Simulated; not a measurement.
## VSi2As4 monolayer in a perpendicular field

Aim: how the VSi2As4 monolayer screens a field along its normal, and what the field does to its bands. A positive field points along +c.

Calculated with an electronic-structure code; plane-wave DFT, PBEsol-D3(BJ), built-in PAW, in the first sound run; inputs show where later runs differ.

## Step 1: Starting point

The cell holds 7 atoms: 4 As, 2 Si and 1 V. Its edges and angles: a = 3.630 Å, b = 3.630 Å, c = 48.779 Å, α = 90.0°, β = 90.0°, γ = 120.0°. Vacuum lies along c.

## Step 2: Relaxation

The starting cell is a guess, so the in-plane lattice and the atoms are relaxed first, with the slab cut off from its images along the normal.

Contents of input.yaml:

```yaml
crystal:
  lattice:
    - [3.63, 0.0, 0.0]
    - [-1.815, 3.1436722157, 0.0]
    - [0.0, 0.0, 48.7787023489]
  atoms:
    - { symbol: As, position: [0.0, 0.0, 0.4089899698] }
    - { symbol: Si, position: [0.3333333333, 0.6666666667, 0.4246109497] }
    - { symbol: As, position: [0.3333333333, 0.6666666667, 0.470327623] }
    - { symbol: V, position: [0.0, 0.0, 0.5], spin: 1.0 }
    - { symbol: As, position: [0.3333333333, 0.6666666667, 0.529672377] }
    - { symbol: Si, position: [0.3333333333, 0.6666666667, 0.5753890503] }
    - { symbol: As, position: [0.0, 0.0, 0.5910100302] }
  periodic: [true, true, false]
magnetization:
  spin_polarized: true
kpoints:
  mp_grid: { grid: [12, 12, 1] }
hamiltonian:
  xc: pbesol
  dispersion: d3bj
scf:
  occupations: { method: fermi_dirac, width: 0.05 }
  convergence: { dr2_threshold: 1.0e-09 }
relax:
  f_tol: 0.004
  max_steps: 90
  cell: {}
output:
  write_potential: true
  write_density: true
  volumetric_format: npy
```

Launch:

```sh
$ dft run input.yaml --threads 4 --pin off --max-ram 12288MiB --backend cpu --events-out ev --progress --plain --runs-dir out
```

Numbers of over 12 decimals in the logs are rounded to 6 here.

What it wrote:

```text
Warning: relax.cell: scf.convergence.dr2_threshold = 1e-9 eV is looser than the 1.96405552613e-10 eV advised for a relaxation that steers and ends on the stress (1e-10 eV for each atom of the cell: 7, times the square of relax.cell.stress_2d_tol = 0.05 N/m over 18.9 Å (the atoms' height at the walk's start and 5 Å past either face), 2.648e-2 GPa, over a crystal's default 0.05). What an SCF threshold leaves in a stress goes as its square root, and in the free energy as the threshold itself, and one threshold admits the most on a small cell: [figures from the program's tests cut] Set scf.convergence.dr2_threshold to 1.96405552613e-10 eV or tighter. [rest of the remark cut]
Engine: dft, aarch64-unknown-linux-gnu
Pseudopotentials: kind: paw
Pseudopotential: As, paw, valence charge 15, recommended cutoff 420 eV (normal), As.paw
Pseudopotential: Si, paw, valence charge 4, recommended cutoff 420 eV (normal), Si.paw
Pseudopotential: V, paw, valence charge 13, recommended cutoff 420 eV (normal), V.paw
Functional definition: PBEsol
  exchange = pbesol_x
  correlation = pbesol_c
Crystal: 7 atoms, lattice volume = 556.640 Å³
Basis set: ecut = 420 eV, 10711 PW (Γ), exchange–correlation on 50×50×720 points (8 copies of the dense FFT grid, shifted against one another)
Bands: 50, of which v1, the nominal top of the filled ones, is band 41 counted from 1 (40 counted from 0)
Symmetry: 12 space group operations
Space group: P-6m2 (ITA 187), of the structure as read, at distance tolerance 8.2e-5 Å
Magnetic group: BNS 187.209 (UNI 1439), of the structure as read, at distance tolerance 8.2e-5 Å
k-points: 19 of 144 (time reversal used)
Non-local potential: As, projectors of the file, l = 0: 2, l = 1: 2, l = 2: 3, l = 3: 1
Non-local potential: Si, projectors of the file, l = 0: 2, l = 1: 2, l = 2: 2
Non-local potential: V, projectors of the file, l = 0: 3, l = 1: 2, l = 2: 3, l = 3: 1
PAW form: soft (Blöchl's): semilocal exchange-correlation on the pseudo side does not see the compensation charge
PAW frozen core: As, regenerated for the run's functional, and the local potential with it (the file was generated under x = pbe(κ = 0.804, μ = 0.219515), c = pbe(β = 0.066725))
PAW frozen core: Si, regenerated for the run's functional, and the local potential with it (the file was generated under x = pbe(κ = 0.804, μ = 0.219515), c = pbe(β = 0.066725))
PAW frozen core: V, regenerated for the run's functional, and the local potential with it (the file was generated under x = pbe(κ = 0.804, μ = 0.219515), c = pbe(β = 0.066725))
PAW one-centre angular grid: As, 590 points (default); XC on 64 Gauss nodes
PAW one-centre angular grid: Si, 110 points (default); XC on 64 Gauss nodes
PAW one-centre angular grid: V, 590 points (default); XC on 64 Gauss nodes
Initial density: superposition of atomic densities (neutral atoms: chi_scale 0, normalization atom)
Starting moments: Σ|m| = 1 μB on 1 of 7 sites
Initial wavefunctions: pseudopotential atomic-orbital guess
Functional: x = pbesol(κ = 0.804, μ = 0.123457), c = pbesol(β = 0.046)
SCF iter   1: F=—  HF=-23382.885938 eV  |F-HF|=—  |Δ(HF+E_count)|=         —  Δρ=1.22e-2 (↑1.22e-2 ↓1.15e-2)  dr2=4.24e0  dr2_m=2.85e-2  M=0.833 μB ∫|m|=1.060 μB  β_m=0.30  ethr=3.10e-3  ⟨swp⟩=14.8  Hψ=10805  notcnv=0  defer=5
Mixer restart at iter 1: flushing history
preconditioner: auto → LDOS  [metal: Δε(μ)=0.037 eV  Ē_g=8.399 eV  σ=0.050 eV  W_gap=0.18  n_scr=30 (ndim 8)  ℏωp=9.0 eV  f_vac=0.733  D(μ)=1.33/eV (n_scr^D=10)]
spin=Collinear: LDOS preconditioning applied to the charge; magnetization (m = ρ↑ − ρ↓) channel mixes plain (no charge-response kernel on spin).
SCF iter   2: F=—  HF=-23381.962621 eV  |F-HF|=—  |Δ(HF+E_count)|=   9.23e-1  Δρ=7.26e-3 (↑7.05e-3 ↓7.26e-3)  dr2=9.09e-1  dr2_m=1.32e-2  M=0.879 μB ∫|m|=1.106 μB  β_m=0.43  ethr=3.10e-3  ⟨swp⟩=3.8  Hψ=3390  notcnv=0  defer=85
SCF iter   3: F=—  HF=-23381.830521 eV  |F-HF|=—  |Δ(HF+E_count)|=   1.32e-1  Δρ=2.94e-3 (↑2.54e-3 ↓2.94e-3)  dr2=1.33e-1  dr2_m=3.30e-3  M=0.908 μB ∫|m|=1.155 μB  β_m=0.50  ethr=1.12e-3  ⟨swp⟩=3.1  Hψ=2903  notcnv=0  defer=85
SCF iter   4: F=—  HF=-23381.841838 eV  |F-HF|=—  |Δ(HF+E_count)|=         —  Δρ=1.11e-3 (↑1.05e-3 ↓1.11e-3)  dr2=2.25e-2  dr2_m=3.85e-3  M=0.952 μB ∫|m|=1.252 μB  β_m=0.50  ethr=1.64e-4  ⟨swp⟩=4.2  Hψ=4146  notcnv=0  defer=77
SCF iter   5: F=—  HF=-23381.845772 eV  |F-HF|=—  |Δ(HF+E_count)|=   3.93e-3  Δρ=6.64e-4 (↑6.64e-4 ↓6.36e-4)  dr2=2.36e-3  dr2_m=1.85e-3  M=0.962 μB ∫|m|=1.282 μB  β_m=0.55  ethr=2.77e-5  ⟨swp⟩=3.0  Hψ=3844  notcnv=0  defer=77
SCF iter   6: F=—  HF=-23381.846154 eV  |F-HF|=—  |Δ(HF+E_count)|=   3.82e-4  Δρ=3.95e-4 (↑3.95e-4 ↓3.76e-4)  dr2=1.01e-3  dr2_m=6.73e-4  M=0.964 μB ∫|m|=1.294 μB  β_m=0.66  ethr=2.91e-6  ⟨swp⟩=3.0  Hψ=3460  notcnv=0  defer=77
SCF iter   7: F=—  HF=-23381.846497 eV  |F-HF|=—  |Δ(HF+E_count)|=   3.43e-4  Δρ=1.72e-4 (↑1.72e-4 ↓1.58e-4)  dr2=8.62e-5  dr2_m=1.25e-4  M=0.967 μB ∫|m|=1.309 μB  β_m=0.69  ethr=1.25e-6  ⟨swp⟩=2.9  Hψ=2917  notcnv=0  defer=77
SCF iter   8: F=—  HF=-23381.846592 eV  |F-HF|=—  |Δ(HF+E_count)|=         —  Δρ=4.59e-5 (↑3.29e-5 ↓4.59e-5)  dr2=7.39e-6  dr2_m=6.95e-6  M=0.969 μB ∫|m|=1.318 μB  β_m=0.69  ethr=1.06e-7  ⟨swp⟩=3.2  Hψ=4012  notcnv=0  defer=77
SCF iter   9: F=—  HF=-23381.846623 eV  |F-HF|=—  |Δ(HF+E_count)|=   3.14e-5  Δρ=1.50e-5 (↑1.50e-5 ↓1.02e-5)  dr2=9.94e-7  dr2_m=7.24e-7  M=0.969 μB ∫|m|=1.320 μB  β_m=0.66  ethr=9.13e-9  ⟨swp⟩=3.3  Hψ=4172  notcnv=0  defer=77
SCF iter  10: F=—  HF=-23381.846624 eV  |F-HF|=—  |Δ(HF+E_count)|=   9.13e-7  Δρ=3.79e-6 (↑2.33e-6 ↓3.79e-6)  dr2=2.81e-7  dr2_m=1.85e-8  M=0.970 μB ∫|m|=1.321 μB  β_m=0.75  ethr=1.23e-9  ⟨swp⟩=3.4  Hψ=4088  notcnv=0  defer=77
SCF iter  11: F=—  HF=-23381.846625 eV  |F-HF|=—  |Δ(HF+E_count)|=   1.38e-7  Δρ=2.46e-6 (↑2.46e-6 ↓5.14e-7)  dr2=7.23e-8  dr2_m=6.47e-9  M=0.970 μB ∫|m|=1.321 μB  β_m=0.61  ethr=3.46e-10  ⟨swp⟩=3.0  Hψ=3917  notcnv=0  defer=77
SCF iter  12: F=—  HF=-23381.846625 eV  |F-HF|=—  |Δ(HF+E_count)|=   2.62e-9  Δρ=4.34e-7 (↑4.34e-7 ↓4.23e-7)  dr2=3.31e-9  dr2_m=7.05e-10  M=0.970 μB ∫|m|=1.321 μB  β_m=0.62  ethr=8.93e-11  ⟨swp⟩=3.8  Hψ=4144  notcnv=0  defer=77
SCF iter  13: F=—  HF=-23381.846625 eV  |F-HF|=—  |Δ(HF+E_count)|=   5.02e-9  Δρ=2.45e-7 (↑2.45e-7 ↓1.02e-7)  dr2=4.74e-10  dr2_m=1.05e-10  M=0.970 μB ∫|m|=1.321 μB  β_m=0.65  ethr=4.09e-12  ⟨swp⟩=3.6  Hψ=4306  notcnv=0  defer=77
[...]
relax step   6: F+E_penalty+E_count = -23383.19492010 eV  Δ(F+E_penalty+E_count) = -1.115e-5 eV  max|allowed force component| = 3.954e-4 eV/Å  Δτ_max = 0.0006 Å  P = -0.002 N/m  Ω = 527.467 Å³  energy of the carried Pulay correction = +1.306e-3 eV  fix = [c, alpha, beta]  reactions: c -0.000 N/m  (7 SCF iters, accepted)
Basis set: ecut = 420 eV, 10213 PW (Γ), exchange–correlation on 48×48×720 points (8 copies of the dense FFT grid, shifted against one another)
Initial wavefunctions: pseudopotential atomic-orbital guess (no wavefunctions were taken with the density)
iter 1 solved again at ethr=1.75e-6 eV; its pass at ethr=3.10e-3 eV (dr2=1.42e-3 eV) is discarded
SCF iter   1: F=—  HF=-23383.193887 eV  |F-HF|=—  |Δ(HF+E_count)|=         —  Δρ=1.06e-5 (↑1.04e-5 ↓1.06e-5)  dr2=1.04e-6  dr2_m=1.65e-8  M=0.874 μB ∫|m|=1.078 μB  β_m=0.65  ethr=1.75e-6  ⟨swp⟩=5.2  Hψ=17244  notcnv=0
eigensolver tolerance schedule: the retry pair's looser diagonalisation over-reported the residual by 1368.79 of it (diagonalisation noise at 3.45 of the residual, at the tolerance the schedule requests for it); recorded, not acted on — ethr = c·dr2/N_el stays at c = 1.0e-1
spin=Collinear: LDOS preconditioning applied to the charge; magnetization (m = ρ↑ − ρ↓) channel mixes plain (no charge-response kernel on spin).
SCF iter   2: F=—  HF=-23383.193899 eV  |F-HF|=—  |Δ(HF+E_count)|=   1.27e-5  Δρ=6.75e-6 (↑6.75e-6 ↓5.32e-6)  dr2=4.40e-7  dr2_m=7.72e-9  M=0.874 μB ∫|m|=1.078 μB  β_m=0.48  ethr=1.28e-9  ⟨swp⟩=4.6  Hψ=5592  notcnv=0
SCF iter   3: F=—  HF=-23383.193899 eV  |F-HF|=—  |Δ(HF+E_count)|=   5.90e-8  Δρ=2.62e-6 (↑2.43e-6 ↓2.62e-6)  dr2=1.06e-7  dr2_m=6.23e-10  M=0.874 μB ∫|m|=1.078 μB  β_m=0.55  ethr=5.43e-10  ⟨swp⟩=3.6  Hψ=3922  notcnv=0
SCF iter   4: F=—  HF=-23383.193899 eV  |F-HF|=—  |Δ(HF+E_count)|=   1.07e-7  Δρ=9.13e-7 (↑7.53e-7 ↓9.13e-7)  dr2=3.27e-8  dr2_m=9.74e-10  M=0.874 μB ∫|m|=1.078 μB  β_m=0.50  ethr=1.31e-10  ⟨swp⟩=2.4  Hψ=2534  notcnv=0
SCF iter   5: F=—  HF=-23383.193899 eV  |F-HF|=—  |Δ(HF+E_count)|=   2.48e-8  Δρ=5.15e-7 (↑4.91e-7 ↓5.15e-7)  dr2=3.45e-9  dr2_m=7.25e-10  M=0.874 μB ∫|m|=1.078 μB  β_m=0.56  ethr=4.04e-11  ⟨swp⟩=3.1  Hψ=3050  notcnv=0
SCF iter   6: F=—  HF=-23383.193899 eV  |F-HF|=—  |Δ(HF+E_count)|=   3.08e-8  Δρ=2.82e-7 (↑2.32e-7 ↓2.82e-7)  dr2=3.19e-10  dr2_m=2.64e-10  M=0.874 μB ∫|m|=1.078 μB  β_m=0.65  ethr=4.26e-12  ⟨swp⟩=3.0  Hψ=3118  notcnv=0
SCF iter   7: F=-23383.193899 eV  HF=-23383.193899 eV  |F-HF|=1.49e-10  |Δ(HF+E_count)|=   1.03e-8  Δρ=9.94e-8 (↑9.94e-8 ↓2.37e-8)  dr2=9.31e-11  dr2_m=1.12e-11  M=0.874 μB ∫|m|=1.078 μB  ethr=1.00e-12  ⟨swp⟩=11.0  Hψ=13270  notcnv=0
SCF 7 converged in 7 iterations: F = -23383.193899 eV  dr2 = 9.31e-11
relax step   7: F+E_penalty+E_count = -23383.19389946 eV  Δ(F+E_penalty+E_count) = +1.021e-3 eV  max|allowed force component| = 5.050e-4 eV/Å  Δτ_max = 0.0000 Å  P = -0.013 N/m  Ω = 527.467 Å³  fix = [c, alpha, beta]  reactions: c -0.000 N/m  stress off target by 1.28e-2 N/m on what of the cell is left free  SCF on the basis re-selected at this cell (its energy is not comparable with the rows above)  (7 SCF iters)
basis re-selected at this cell: Δ(F+E_penalty+E_count) = +1.021e-3 eV, ΔP = -0.011 N/m vs the last step (what re-selecting the basis moved, of the pressure what is left beyond the Pulay correction that the steps carried, after the strain that the cell walked since its last selection, with what the two solves' SCF thresholds leave and, on support functions, any second-order correction that the steps lacked; it is no measure of the basis error at this ecutwfc). The dense FFT grid was sized anew with the basis: this SCF ran on 24×24×360 points, the steps before it on 25×25×360, so part of this shift can come from that change (see relax.cell in the input reference). [rest of the remark cut]
WARN: The output density's exchange-correlation potential varies sharply where the density is thin. Do not read a vacuum level from v_tot or v_xc, or from such a field of the output density. On a cell that repeats whose density bears no net charge and no dipole along the vacuum's axis use v_es (v_loc + v_h of the components); under efield.dipole_correction with no amplitude use v_es + v_field, which holds any externa [...]
SCF converged after 7 iterations
Magnetization: 0.8743 μB (40.9371 up, 40.0629 down)
Absolute magnetization: 1.0747 μB (∫|ρ↑−ρ↓|, with the PAW one-centre terms)
Spin contamination: 0.0220 ħ² per cell (⟨S²⟩ above its minimum at these occupations)
Per-site moments (μB) at R_I (Å): [(0.00108858, 0.961975), (0.00818441, 0.961975), (-0.029595, 0.962254), (0.741803, 1.026922), (-0.029595, 0.962254), (0.00818441, 0.961975), (0.00108858, 0.961975)]
Free energy (F): -23383.193899 eV
Harris-Foulkes:  -23383.193899 eV  (|F-HF|=1.49e-10)
Internal energy: -23383.181749 eV  (E = F + TS)
E sigma→0 (E₀):  -23383.187824 eV
Entropy (-TS):   -0.012151 eV (-1.736 meV/atom)
Fermi energy:    -5.055408 eV
--- Per-component energies (eV) ---
  E_band       = -2331.083472
  E_kinetic    = 834.988087
  E_local      = -467037.411155  (includes V_loc(G=0)·N_el)
  E_nonlocal   = -2663.934906
  E_hartree    = 233196.381705
  E_xc         = -555.721222
  E_vxc        = -578.209429  (∫ρ·V_xc dr)
  E_paw        = -9257.108282  (= ΣΔE_a)
  E_vpaw       = 720.721538  (= ΣTr[D̂ρ^β])
  E_aug_tail   = 0.000300  (compensation charges beyond the density's cutoff)
  E_ewald      = 222097.713759
  E_disp       = -2.168550  (pairwise vdW)
  E_core_change = 4.078515  (= ΣΔE_core)
  E_smearing   = -0.012151  (= −TS)
  E_closure    = -0.000000  (closes the sum)
  Σ components = -23383.193899   (vs F -23383.193899, Δ=0.00e0)
--- Forces (eV/Å), atoms counted from 1 ---
  atom   1  As     0.00000000    -0.00000000    -0.00006193
  atom   2  Si     0.00000000     0.00000000     0.00024983
  atom   3  As     0.00000000    -0.00000000    -0.00050503
  atom   4  V     -0.00000000    -0.00000000    -0.00000000
  atom   5  As     0.00000000    -0.00000000     0.00050503
  atom   6  Si    -0.00000000     0.00000000    -0.00024983
  atom   7  As     0.00000000    -0.00000000     0.00006193
  max |Σ_I F_I| component: 1.25e-16 eV/Å
--- 2D stress c σ (N/m, compression-positive) ---
       -0.012767      -0.000000       0.000000
       -0.000000      -0.012767      -0.000000
        0.000000      -0.000000      -0.000000
  P = ½ c Tr σ = -0.0128 N/m
--- Band table (eV; the first three rows and the last of 38) ---
  k-point 0 ↑: bands = [... 37 lower, -5.3300, -5.2308, -5.2308, -5.0795, -2.1517, -2.1517, -2.0481, -2.0481, ... 5 higher]
  k-point 1 ↑: bands = [... 37 lower, -5.5425, -5.4882, -5.3927, -5.0718, -2.5438, -2.5091, -2.0926, -2.0282, ... 5 higher]
  k-point 2 ↑: bands = [... 37 lower, -5.9831, -5.7720, -5.7080, -5.1894, -3.1618, -3.0772, -2.4046, -1.9610, ... 5 higher]
  k-point 18 ↓: bands = [... 37 lower, -7.5676, -6.5762, -5.9112, -4.3519, -3.5808, -3.5488, -3.4122, -2.8500, ... 5 higher]
  the weakly bound empty levels are not read free of the cell's end (no_gap_told)
--- Relaxed structure (6 steps of the walk, 6 accepted, 1 SCFs on fresh bases) ---
  F+E_penalty+E_count = -23383.19389946 eV   max|allowed force component| = 5.050e-4 eV/Å   (the final SCF, on the basis selected at the relaxed cell)
  cell:  # Å, volume = 527.4672 Å³
    - [3.533599, 0.0, 0]
    - [-1.766800, 3.060187, 0]
    - [0, 0, 48.7787023489]
  atoms:
    - { symbol: As, position: [9.249523023594801e-18, -5.4005314751911024e-17, 0.399767] }
    - { symbol: Si, position: [0.333333, 0.666667, 0.422928] }
    - { symbol: As, position: [0.333333, 0.666667, 0.470751] }
    - { symbol: V, position: [1.0573552618554996e-17, -5.1357255561990634e-17, 0.5] }
    - { symbol: As, position: [0.333333, 0.666667, 0.529249] }
    - { symbol: Si, position: [0.333333, 0.666667, 0.577072] }
    - { symbol: As, position: [1.1897582213515197e-17, -4.870919637207023e-17, 0.600233] }
```

Elapsed: 4.2 min, on 4 threads of Arm Neoverse V1, shared host; peak memory 1.5 GiB; 17 min of CPU time.

Step by step:

```tsv
step	energy less that of the first step (eV)	largest force component (eV/Å)	volume (Å³)
1	0.0000	2.9982	556.64
2	-1.0950	1.0869	548.87
3	-1.3271	0.3966	534.41
4	-1.3477	0.0693	528.92
5	-1.3483	0.0106	527.50
6	-1.3483	0.0004	527.47
7*	-1.3473	0.0005	527.47
```

Relaxation steps marked * repeat the geometry before them on a plane-wave basis chosen anew for their cell, so energy and pressure can jump there.

The run keeps the 12 symmetry operations that it works with, so distortions that break them were not tested.

```tsv
cell as run	before	after	change
a (Å)	3.630	3.534	-2.7 %
b (Å)	3.630	3.534	-2.7 %
```

The atoms that moved most (Å, along periodic axes as changes of fractional coordinates times the final cell, across vacuum about the mean position):

```tsv
atom	dx	dy	dz	length
As7	0.000	0.000	0.450	0.450
As1	0.000	0.000	-0.450	0.450
Si6	0.000	0.000	0.082	0.082
Si2	0.000	0.000	-0.082	0.082
As5	0.000	0.000	-0.021	0.021
As3	0.000	0.000	0.021	0.021
```

This step gave:

```yaml
energy_at_zero_smearing: -23383.1878 eV
total_moment: 0.8743 μB
site_moments: 0.001089, 0.008184, -0.02959, 0.7418, -0.02959, 0.008184, 0.001089 μB
```

Site moment by atom:

```tsv
atom	site moment (μB)
As1	0.001
Si2	0.008
As3	-0.030
V4	0.742
As5	-0.030
Si6	0.008
As7	0.001
```

The lattice constant a goes from 3.630 to 3.534 Å.

(Continued in part 2 of 4.)

[Logs are printed without paths, hosts, clocks, repeated set-up lines and the standing remarks that a program may print on its own settings, such as how far it seeks lower states.]

[Hosts, paths, dates, database ids (printed as entryN), source tags and the programs' standing remarks are cut or masked in the printed files.]

[Maps of the electrostatic potential energy from the program leave out the sawtooth potential of an applied field or a dipole correction, so their vacuum need not be flat; planar profiles and work functions include it.]
